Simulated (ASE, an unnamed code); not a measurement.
**A ladder of settings on Li(100) slab under a Al skin (120 atoms)**

Aim: see how far forces and energy of Li(100) slab under a Al skin (120 atoms) move when the settings change, and what each change costs. A setting counts as converged where the r.m.s. difference of forces stays under 1 % of the r.m.s. force.

Main program and level: unnamed code; Kohn-Sham DFT, PBE, PAW (set soft_2), plane waves.

## 1. The starting structure

The cell holds 120 atoms: 100 Li and 20 Al. Cell: a = 17.550 Å, b = 14.040 Å, c = 22.775 Å, α = 90.0°, β = 90.0°, γ = 90.0°. It derives from Li (bcc) and Al. Bcc Li (a = 3.51 Å), (100) slab of 6 repeat layers, 5 x 4 surface cells, 14 Å of vacuum; top layer Al; atoms within 3.16 Å of the bottom held; not relaxed, displaced by a Gaussian of 0.02 Å. Vacuum lies along c.

What the set-up can't give: The Brillouin zone is sampled at Γ only, in a cell whose shortest periodic width is 14 Å.

## 2. Plane-wave single point

The first run fixes the reference, at a cutoff of 420 eV.

Input file input.yaml:

```yaml
crystal:
  lattice:
    - [17.55, 0.0, 0.0]
    - [0.0, 14.04, 0.0]
    - [0.0, 0.0, 22.775]
  atoms:
    - { symbol: Li, position: [0.99913, 0.0014, 0.3073] }
    - { symbol: Li, position: [0.90068, 0.12622, 0.38515] }
    - { symbol: Li, position: [0.99849, 0.00381, 0.46152] }
    - { symbol: Li, position: [0.89957, 0.125, 0.53885] }
    - { symbol: Li, position: [0.00019, 0.99968, 0.61505] }
    - { symbol: Al, position: [0.09937, 0.1257, 0.69479] }
    - { symbol: Li, position: [0.20054, 0.99789, 0.30697] }
    - { symbol: Li, position: [0.09931, 0.12326, 0.38467] }
    - { symbol: Li, position: [0.2008, 0.00105, 0.46269] }
    - { symbol: Li, position: [0.09805, 0.12382, 0.53704] }
    - { symbol: Li, position: [0.20088, 0.99883, 0.61442] }
    - { symbol: Al, position: [0.29928, 0.12422, 0.69284] }
    - { symbol: Li, position: [0.99986, 0.24882, 0.30745] }
    - { symbol: Li, position: [0.8994, 0.37498, 0.38353] }
    - { symbol: Li, position: [0.00069, 0.24956, 0.46072] }
    - { symbol: Li, position: [0.89936, 0.37377, 0.5383] }
    - { symbol: Li, position: [0.99925, 0.25205, 0.61513] }
    - { symbol: Al, position: [0.09897, 0.37582, 0.69317] }
    - { symbol: Li, position: [0.39855, 0.99733, 0.30787] }
    - { symbol: Li, position: [0.30057, 0.12741, 0.38218] }
    - { symbol: Li, position: [0.40137, 0.00221, 0.46041] }
    - { symbol: Li, position: [0.30038, 0.12492, 0.53846] }
    - { symbol: Li, position: [0.39961, 0.99983, 0.61473] }
    - { symbol: Al, position: [0.50236, 0.12515, 0.69259] }
    - { symbol: Li, position: [0.20124, 0.24955, 0.30818] }
    - { symbol: Li, position: [0.09784, 0.37497, 0.38451] }
    - { symbol: Li, position: [0.19834, 0.24957, 0.46086] }
    - { symbol: Li, position: [0.10279, 0.37373, 0.53737] }
    - { symbol: Li, position: [0.20023, 0.24896, 0.61644] }
    - { symbol: Al, position: [0.29873, 0.37573, 0.69167] }
    - { symbol: Li, position: [0.00047, 0.50148, 0.30738] }
    - { symbol: Li, position: [0.89972, 0.62451, 0.3844] }
    - { symbol: Li, position: [0.00114, 0.50181, 0.46189] }
    - { symbol: Li, position: [0.90066, 0.62064, 0.53882] }
    - { symbol: Li, position: [0.99988, 0.50033, 0.61522] }
    - { symbol: Al, position: [0.10027, 0.62737, 0.69351] }
    - { symbol: Li, position: [0.6007, 0.99853, 0.30878] }
    - { symbol: Li, position: [0.50031, 0.12365, 0.38475] }
    - { symbol: Li, position: [0.6017, 0.0008, 0.46285] }
    - { symbol: Li, position: [0.50116, 0.12423, 0.53931] }
    - { symbol: Li, position: [0.60185, 0.99939, 0.61607] }
    - { symbol: Al, position: [0.69875, 0.12299, 0.69112] }
    - { symbol: Li, position: [0.40048, 0.24882, 0.30767] }
    - { symbol: Li, position: [0.30142, 0.37532, 0.38395] }
    - { symbol: Li, position: [0.40048, 0.25091, 0.45995] }
    - { symbol: Li, position: [0.29751, 0.37253, 0.53961] }
    - { symbol: Li, position: [0.39857, 0.25193, 0.61559] }
    - { symbol: Al, position: [0.49969, 0.37721, 0.69342] }
    - { symbol: Li, position: [0.19941, 0.49792, 0.30727] }
    - { symbol: Li, position: [0.09872, 0.62681, 0.38281] }
    - { symbol: Li, position: [0.19915, 0.49997, 0.46101] }
    - { symbol: Li, position: [0.09969, 0.62537, 0.53822] }
    - { symbol: Li, position: [0.19874, 0.50195, 0.61497] }
    - { symbol: Al, position: [0.30161, 0.62744, 0.69276] }
    - { symbol: Li, position: [0.00014, 0.74916, 0.30822] }
    - { symbol: Li, position: [0.89935, 0.87415, 0.38441] }
    - { symbol: Li, position: [0.00234, 0.75025, 0.46118] }
    - { symbol: Li, position: [0.90019, 0.87793, 0.53715] }
    - { symbol: Li, position: [0.0027, 0.75008, 0.61588] }
    - { symbol: Al, position: [0.10047, 0.87576, 0.69328] }
    - { symbol: Li, position: [0.80033, 0.00104, 0.30676] }
    - { symbol: Li, position: [0.69989, 0.12636, 0.38542] }
    - { symbol: Li, position: [0.7993, 0.0005, 0.46213] }
    - { symbol: Li, position: [0.70012, 0.12649, 0.5394] }
    - { symbol: Li, position: [0.80022, 0.00107, 0.61608] }
    - { symbol: Al, position: [0.90186, 0.12669, 0.69248] }
    - { symbol: Li, position: [0.59878, 0.25213, 0.30724] }
    - { symbol: Li, position: [0.49914, 0.37261, 0.38462] }
    - { symbol: Li, position: [0.60223, 0.24988, 0.46214] }
    - { symbol: Li, position: [0.49967, 0.37626, 0.53738] }
    - { symbol: Li, position: [0.60147, 0.24946, 0.61474] }
    - { symbol: Al, position: [0.70091, 0.37552, 0.69182] }
    - { symbol: Li, position: [0.40017, 0.49986, 0.30717] }
    - { symbol: Li, position: [0.29795, 0.62163, 0.38514] }
    - { symbol: Li, position: [0.39675, 0.49754, 0.46088] }
    - { symbol: Li, position: [0.29872, 0.62779, 0.53907] }
    - { symbol: Li, position: [0.40003, 0.50115, 0.6149] }
    - { symbol: Al, position: [0.50106, 0.62494, 0.69316] }
    [... 36 atom lines left out ...]
    - { symbol: Li, position: [0.8006, 0.75195, 0.3076] }
    - { symbol: Li, position: [0.70235, 0.87306, 0.38427] }
    - { symbol: Li, position: [0.79832, 0.74757, 0.46136] }
    - { symbol: Li, position: [0.69877, 0.87625, 0.53948] }
    - { symbol: Li, position: [0.80016, 0.75008, 0.6144] }
    - { symbol: Al, position: [0.90178, 0.87948, 0.69277] }
kpoints:
  mp_grid: { grid: [1, 1, 1] }
hamiltonian:
  xc: pbe
scf:
  occupations: { method: fermi_dirac, width: 0.1 }
output:
  forces: true
  populations: true
  dos:
    method: { smearing: { sigma: 0.1 } }
    de: 0.1
    projected: { site_lists: { Al: [Al], Li: [Li] } }
  eigenvalues: true
  write_density: true
  write_potential: true
  volumetric_format: npy
```

On the command line:

```
$ dft run input.yaml --threads 8 --pin off --max-ram 15872MiB --backend cpu --events-out ev --progress --plain --runs-dir out
```

Numbers of over 12 decimals in the logs are rounded to 6 here.

Log:

```text
Engine: dft, aarch64-unknown-linux-gnu
Pseudopotentials: kind: paw
Pseudopotential: Li, paw, valence charge 3, recommended cutoff 420 eV (normal), Li.paw
Pseudopotential: Al, paw, valence charge 3, recommended cutoff 420 eV (normal), Al.paw
[... 5 lines on functional and potentials left out ...]
Crystal: 120 atoms, lattice volume = 5611.806 Å³
Basis set: ecut = 420 eV, 109729 PW (Γ), exchange–correlation on 240×192×320 points (8 copies of the dense FFT grid, shifted against one another)
Bands: 300, of which v1, the nominal top of the filled ones, is band 180 counted from 1 (179 counted from 0)
Symmetry: 1 space group operations
Space group: P1 (ITA 1), of the structure as read, at distance tolerance 1.8e-4 Å
k-points: 1
[... 5 lines on functional and potentials left out ...]
Initial density: superposition of atomic densities (neutral atoms: chi_scale 0, normalization atom), corrected by the library's trained network
Initial wavefunctions: pseudopotential atomic-orbital guess
Functional: x = pbe(κ = 0.804, μ = 0.219515), c = pbe(β = 0.066725)
SCF iter   1: F=—  HF=-31192.464417 eV  |F-HF|=—  |Δ(HF+E_count)|=         —  Δρ=1.81e-3  dr2=5.64e0  ethr=1.77e-3  ⟨swp⟩=10.0  Hψ=1921  notcnv=0  defer=28
preconditioner: auto → LDOS  [metal: Δε(μ)=0.015 eV  Ē_g=3.973 eV  σ=0.100 eV  W_gap=0.04  n_scr=478 (ndim 8)  ℏωp=6.3 eV  f_vac=0.416  D(μ)=50.52/eV (n_scr^D=206)  β→1.0]
SCF iter   2: F=—  HF=-31192.137956 eV  |F-HF|=—  |Δ(HF+E_count)|=   3.26e-1  Δρ=5.70e-4  dr2=1.22e-1  ethr=1.57e-3  ⟨swp⟩=3.0  Hψ=352  notcnv=0  defer=31
SCF iter   3: F=—  HF=-31192.141691 eV  |F-HF|=—  |Δ(HF+E_count)|=   3.74e-3  Δρ=1.27e-4  dr2=4.19e-3  ethr=3.39e-5  ⟨swp⟩=2.0  Hψ=359  notcnv=0  defer=31
SCF iter   4: F=—  HF=-31192.142447 eV  |F-HF|=—  |Δ(HF+E_count)|=   7.56e-4  Δρ=3.31e-5  dr2=1.88e-4  ethr=1.16e-6  ⟨swp⟩=3.0  Hψ=325  notcnv=0  defer=31
SCF iter   5: F=—  HF=-31192.142497 eV  |F-HF|=—  |Δ(HF+E_count)|=   5.03e-5  Δρ=1.02e-5  dr2=5.53e-5  ethr=5.23e-8  ⟨swp⟩=2.0  Hψ=369  notcnv=0  defer=31
SCF iter   6: F=—  HF=-31192.142437 eV  |F-HF|=—  |Δ(HF+E_count)|=   5.99e-5  Δρ=4.25e-6  dr2=9.50e-6  ethr=1.54e-8  ⟨swp⟩=2.0  Hψ=372  notcnv=0  defer=31
SCF iter   7: F=—  HF=-31192.142437 eV  |F-HF|=—  |Δ(HF+E_count)|=   2.33e-8  Δρ=1.00e-6  dr2=3.02e-7  ethr=2.64e-9  ⟨swp⟩=2.0  Hψ=292  notcnv=0  defer=31
SCF iter   8: F=-31192.142438 eV  HF=-31192.142438 eV  |F-HF|=1.35e-8  |Δ(HF+E_count)|=   9.92e-8  Δρ=3.50e-7  dr2=3.93e-8  ethr=2.78e-11  ⟨swp⟩=32.0  Hψ=3078  notcnv=0
SCF 1 converged in 8 iterations: F = -31192.142438 eV  dr2 = 3.93e-8
  greatest PAW one-centre occupation: 1.000 electrons in one spin orbital (limit 2), on the Li atom at site 42 (counted from 0), in its partial waves of l = 0
WARN: The output density's exchange-correlation potential varies sharply where the density is thin. Do not read a vacuum level from v_tot or v_xc, or from such a field of the output density. On a cell that repeats whose density bears no net charge and no dipole along the vacuum's axis use v_es (v_loc + v_h of the components); [...]
SCF converged after 8 iterations
Free energy (F): -31192.142438 eV
Harris-Foulkes:  -31192.142438 eV  (|F-HF|=1.35e-8)
Internal energy: -31190.430647 eV  (E = F + TS)
E sigma→0 (E₀):  -31191.286542 eV
Entropy (-TS):   -1.711790 eV (-14.265 meV/atom)
Fermi energy:    -1.101688 eV
--- Per-component energies (eV) ---
  E_band       = -10057.544268
  E_kinetic    = 2419.861567
  E_local      = -65931.221770  (includes V_loc(G=0)·N_el)
  E_nonlocal   = -3112.378654
  E_hartree    = 29828.506818
  E_xc         = -1715.405299
  E_vxc        = -1759.799966  (∫ρ·V_xc dr)
  E_paw        = -11439.006819  (= ΣΔE_a)
  E_vpaw       = -1331.017437  (= ΣTr[D̂ρ^β])
  E_aug_tail   = 0.001454  (compensation charges beyond the density's cutoff)
  E_ewald      = 18759.212056
  E_smearing   = -1.711790  (= −TS)
  E_closure    = 0.000000  (closes the sum)
  Σ components = -31192.142438   (vs F -31192.142438, Δ=0.00e0)
--- Forces (eV/Å), atoms counted from 1 ---
  atom   1  Li     0.00173302    -0.02776817    -0.00247144
  atom   2  Li    -0.03730117    -0.00602458     0.03435485
  atom   3  Li     0.02479753    -0.07563098    -0.04551903
  atom   4  Li     0.00567071     0.01935141     0.07715920
  atom   5  Li     0.02581091     0.02162802     0.27655416
  atom   6  Al    -0.01254305    -0.01471773    -0.44997543
  atom   7  Li    -0.00315599     0.02748206    -0.00763461
  atom   8  Li     0.02813549     0.00991951     0.05038949
  atom   9  Li     0.00401915    -0.00799251    -0.05928556
  atom  10  Li     0.03946423     0.03395097     0.13109804
  atom  11  Li    -0.05699282     0.04006685     0.30338865
  atom  12  Al     0.01368863    -0.01186924    -0.38561020
  atom  13  Li     0.00345063     0.00656404    -0.01748894
  atom  14  Li     0.02734575    -0.00005504     0.07657747
[...]
atom 119  Li     0.04951922     0.01631173     0.31264187
  atom 120  Al    -0.02523469    -0.01912696    -0.40057715
  max |Σ_I F_I| component: 4.85e-5 eV/Å
--- Band table (eV) ---
  k-point 0: bands = ["-48.4759", "-48.4665", "-48.4557", "-48.4544", [... 284 levels ...], "2.3649", "2.3673", "2.3752", "2.3882", "2.3920", "2.4083", "2.4464", "2.5054", "2.5177", "2.5590", "2.5636", "2.5946"]
--- Löwdin populations: 120 sites ---
  site symbol       q [e]
     0     Li      2.8672
     1     Li      2.9113
     2     Li      2.9196
[...]
119     Al      3.3783
  spilling = 0.026489 (of n_electrons = 360.000000)
```

Run time: 42 s. Hardware: 8 threads of Arm Neoverse V2, shared host; peak memory 5.1 GiB; 5.3 min of CPU time.

The column dr2 measures how far the density is from self-consistency, as an energy; F and HF (Harris–Foulkes) agree once it is small.

The program notes that the exchange-correlation potential is rough where the density is thin.

Numbers from this run:

```yaml
free_energy: -31192.1424 eV
free_energy_per_atom: -259.9345 eV/atom
scf_cycles: 8
r_m_s_force_component: 0.1207 eV/Å
longest_force: 0.4504 eV/Å
fermi_energy: -1.102 eV
levels_partly_filled_by_over_2_per_cent: 24
spilling_of_the_projection: 0.02649
```

The r.m.s. force component of 0.12 eV/Å sets the scale for the differences below.

## 3. Dispersion D3(BJ)+ATM

Semilocal functionals miss long-range dispersion, so a term for it is added. Such a term doesn't depend on the density, so the levels stay.

This step: Kohn-Sham DFT, PBE+D3(BJ) with three-body term, PAW (set soft_2), plane waves (unnamed code).

input.yaml, the sections that differ from step 2:

```yaml
hamiltonian:
  xc: pbe
  dispersion: d3bjatm
output:
  forces: true
  populations: true
  dos:
    method: { smearing: { sigma: 0.08 } }
    de: 0.1
    projected: { site_lists: { Al: [Al], Li: [Li] } }
  eigenvalues: true
# crystal, kpoints, scf: as in step 2
```

Log:

```text
[...]
Crystal: 120 atoms, lattice volume = 5611.806 Å³
Basis set: ecut = 420 eV, 109729 PW (Γ), exchange–correlation on 240×192×320 points (8 copies of the dense FFT grid, shifted against one another)
Bands: 300, of which v1, the nominal top of the filled ones, is band 180 counted from 1 (179 counted from 0)
Symmetry: 1 space group operations
[...]
k-points: 1
[...]
SCF iter   1: F=—  HF=-31208.048491 eV  |F-HF|=—  |Δ(HF+E_count)|=         —  Δρ=1.81e-3  dr2=5.64e0  ethr=1.77e-3  ⟨swp⟩=10.0  Hψ=1921  notcnv=0  defer=28
[...]
SCF iter   7: F=—  HF=-31207.726511 eV  |F-HF|=—  |Δ(HF+E_count)|=   2.33e-8  Δρ=1.00e-6  dr2=3.02e-7  ethr=2.64e-9  ⟨swp⟩=2.0  Hψ=292  notcnv=0  defer=31
SCF iter   8: F=-31207.726511 eV  HF=-31207.726511 eV  |F-HF|=1.34e-8  |Δ(HF+E_count)|=   9.90e-8  Δρ=3.50e-7  dr2=3.93e-8  ethr=2.78e-11  ⟨swp⟩=26.0  Hψ=2188  notcnv=0
WARN: dispersion: an atom stands within reach of a switch of its C6 between two reference coordination numbers of its element: through that C6 alone, e_disp changes by 0.025 eV or more while the distances to its neighbours run over a stretch of 0.05 Å that contains this geometry (sites counted from 0 in the run's list of atoms or, [...]
SCF 1 converged in 8 iterations: F = -31207.726511 eV  dr2 = 3.93e-8
[...]
SCF converged after 8 iterations
Free energy (F): -31207.726511 eV
[...]
Internal energy: -31206.014721 eV  (E = F + TS)
E sigma→0 (E₀):  -31206.870616 eV
Entropy (-TS):   -1.711790 eV (-14.265 meV/atom)
Fermi energy:    -1.101688 eV
[...]
Σ components = -31207.726511   (vs F -31207.726511, Δ=0.00e0)
--- Forces (eV/Å), atoms counted from 1 ---
  atom   1  Li     0.00182781    -0.02810602     0.03744410
  atom   2  Li    -0.03756695    -0.00602127     0.06338295
  atom   3  Li     0.02493796    -0.07570690    -0.03639262
  atom   4  Li     0.00499482     0.01960182     0.06562609
[...]
atom 120  Al    -0.02835718    -0.02232136    -0.35928678
  max |Σ_I F_I| component: 2.17e-5 eV/Å
--- Band table (eV) ---
[...]
--- Löwdin populations: 120 sites ---
  site symbol       q [e]
     0     Li      2.8672
     1     Li      2.9113
     2     Li      2.9196
[...]
119     Al      3.3783
  spilling = 0.026489 (of n_electrons = 360.000000)
```

Elapsed: 40 s, on 8 threads; peak memory 5.1 GiB.

The program notes that the dispersion model switches parameters near this geometry.

Forces differ from the reference by 28 meV/Å r.m.s., 23 % of their size. The program warns that the dispersion model switches parameters near this geometry, so part of the change in forces and pressure may be an artefact.

[end of part 1 of 3]

[Logs are printed without paths, hosts, clocks, repeated set-up lines and the standing remarks that a program may print on its own settings, such as how far it seeks lower states.]

[Hosts, paths, dates, database ids (printed as entryN), source tags and the programs' standing remarks are cut or masked in the printed files.]
